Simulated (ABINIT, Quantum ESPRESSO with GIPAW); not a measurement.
# Si11B4O28: which units give the 17O lines?

The model is an amorphous boron-doped silica of 43 atoms, Si11B4O28, relaxed by DFT. Its 17O parameters were calculated by GIPAW (PBE, shifts against liquid water), field gradients by PAW.

Simulated spectrum: 17O fast MAS, 9.4 T (54.3 MHz), central transition to second order, lines broadened by 8 ppm; rigid lattice, with dipolar and J couplings and satellite transitions left out.

δ (ppm), intensity and a bar:
```
      145       0.00 
      135       0.00 
      125       0.00 
      115       0.00 
      105       0.01 
       95       0.03 #
       85       0.04 #
       75       0.08 ##
       66       0.14 ####
       56       0.20 ######
       46       0.31 #########
       36       0.42 #############
       26       0.65 ###################
       16       0.89 ###########################
        8       1.00 ##############################
        6       1.00 ##############################
       -4       0.93 ############################
      -14       0.76 #######################
      -24       0.72 ######################
      -34       0.70 #####################
      -44       0.64 ###################
      -54       0.51 ###############
      -63       0.44 #############
      -73       0.26 ########
      -83       0.18 ######
      -93       0.10 ###
     -103       0.06 ##
     -113       0.05 ##
     -123       0.03 #
     -133       0.02 
     -143       0.01 
     -153       0.01 
     -163       0.00 
     -173       0.00 
     -183       0.00 
     -192       0.00 
     -202       0.00
```

Well-separated maxima, weaker and overlapping ones left out (ppm: height): 8: 1.00.

| line | δ_iso (ppm) | \|C_Q\| (MHz) | η_Q |
| --- | --- | --- | --- |
| 1 | 107.1 | 4.68 | 0.46 |
| 2 | 84.0 | 5.19 | 0.58 |
| 3 | 77.6 | 5.32 | 0.30 |
| 4 | 75.3 | 5.14 | 0.67 |
| 5 | 74.3 | 5.04 | 0.73 |
| 6 | 73.9 | 5.15 | 0.62 |
| 7 | 70.2 | 6.21 | 0.28 |
| 8 | 67.5 | 5.86 | 0.59 |
| 9 | 61.4 | 5.86 | 0.20 |
| 10 | 57.9 | 5.37 | 0.88 |
| 11 | 57.6 | 5.97 | 0.48 |
| 12 | 56.4 | 5.90 | 0.34 |
| 13 | 51.7 | 4.89 | 0.52 |
| 14 | 47.3 | 5.18 | 0.23 |
| 15 | 46.3 | 5.20 | 0.45 |
| 16 | 45.5 | 5.34 | 0.04 |
| 17 | 43.9 | 5.08 | 0.29 |
| 18 | 43.2 | 5.90 | 0.08 |
| 19 | 42.9 | 5.00 | 0.42 |
| 20 | 42.6 | 5.61 | 0.23 |
| 21 | 41.4 | 5.73 | 0.14 |
| 22 | 41.3 | 5.73 | 0.18 |
| 23 | 41.1 | 5.81 | 0.15 |
| 24 | 38.4 | 5.90 | 0.03 |
| 25 | 37.2 | 5.50 | 0.31 |
| 26 | 34.4 | 5.60 | 0.15 |
| 27 | 26.5 | 6.04 | 0.03 |
| 28 | 26.0 | 5.97 | 0.05 |

Which structural unit stands behind each line?

In the model: bridging B-O-B: line 1; bridging B-O-Si: lines 2, 3, 4, 5, 6, 7, 8, 10, 11, 12; bridging Si-O-Si: lines 9, 13, 14, 15, 16, 17, 18, 19, 20, 21, 22, 23, 24, 25, 26, 27, 28. Some classes lie closer than the error of the calculation, or overlap, so these parameters alone don't settle every line.

| atom | surroundings | mean bond (Å) | bridge angle (°) | δ_iso (ppm) |
| --- | --- | --- | --- | --- |
| O36 | bridging B-O-B | 1.384 | 115 | 107.1 |
| O42 | bridging B-O-Si | 1.512 | 130 | 84.0 |
| O23 | bridging B-O-Si | 1.510 | 136 | 77.6 |
| O31 | bridging B-O-Si | 1.500 | 132 | 75.3 |
| O39 | bridging B-O-Si | 1.499 | 134 | 74.3 |
| O37 | bridging B-O-Si | 1.503 | 126 | 73.9 |
| O20 | bridging B-O-Si | 1.521 | 155 | 70.2 |
| O38 | bridging B-O-Si | 1.486 | 159 | 67.5 |
| O34 | bridging Si-O-Si | 1.642 | 147 | 61.4 |
| O28 | bridging B-O-Si | 1.507 | 127 | 57.9 |
| O33 | bridging B-O-Si | 1.483 | 159 | 57.6 |
| O35 | bridging B-O-Si | 1.501 | 145 | 56.4 |
| O18 | bridging Si-O-Si | 1.646 | 122 | 51.7 |
| O25 | bridging Si-O-Si | 1.633 | 139 | 47.3 |
| O26 | bridging Si-O-Si | 1.647 | 126 | 46.3 |
| O21 | bridging Si-O-Si | 1.626 | 149 | 45.5 |
| O32 | bridging Si-O-Si | 1.627 | 138 | 43.9 |
| O24 | bridging Si-O-Si | 1.633 | 173 | 43.2 |
| O43 | bridging Si-O-Si | 1.631 | 133 | 42.9 |
| O40 | bridging Si-O-Si | 1.627 | 156 | 42.6 |
| O27 | bridging Si-O-Si | 1.643 | 149 | 41.4 |
| O22 | bridging Si-O-Si | 1.648 | 135 | 41.3 |
| O19 | bridging Si-O-Si | 1.621 | 151 | 41.1 |
| O30 | bridging Si-O-Si | 1.627 | 166 | 38.4 |
| O41 | bridging Si-O-Si | 1.642 | 135 | 37.2 |
| O17 | bridging Si-O-Si | 1.620 | 150 | 34.4 |
| O29 | bridging Si-O-Si | 1.615 | 178 | 26.5 |
| O16 | bridging Si-O-Si | 1.626 | 161 | 26.0 |

A cell this small, quenched at 100 K/ps, samples local units but gives no reliable shares of them. In tests on quartz and corundum these datasets gave field gradients at O and Al 7 to 9 % below those of a second PAW code. The response used a single k-point, (¼, ¼, ¼). In tests on three oxide cells of about 25 atoms that left errors of 1 to 3.5 ppm on Si and Al, under 1 ppm on B, Li and H and 5 to 12 ppm on O (r.m.s., against a shifted 2×2×2 mesh); other nuclei were not tested. Spans missed by up to 10 ppm on Si and Al and by tens of ppm on O, so none are given for anions. The reference line of 17O has a scatter of 5.2 ppm.

Measured cost of this study's runs, whether or not they are used above (PBE, Si11B4O28, 43 atoms), all on 4 MPI ranks of Arm Neoverse V2, shared host:

| program | run | k-mesh | cutoff | wall time |
| --- | --- | --- | --- | --- |
| Quantum ESPRESSO's pw.x | SCF | 1×1×1 | 50 Ry | 2.9 min |
| Quantum ESPRESSO's gipaw.x | NMR shieldings | 1×1×1 | 50 Ry | 18 min |

Each time is that of one step. Some steps read the files of earlier runs, which need not all be listed here.

[Logs are printed without paths, hosts, clocks, repeated set-up lines and the standing remarks that a program may print on its own settings, such as how far it seeks lower states.]

[Hosts, paths, dates, database ids (printed as entryN), source tags and the programs' standing remarks are cut or masked in the printed files.]

[Where a shifted k mesh is named, it is that of the shielding runs; field gradients and relaxations by the unnamed code can have run on the unshifted mesh.]

[This study's Quantum ESPRESSO runs used a patched development version (8.0dev).]
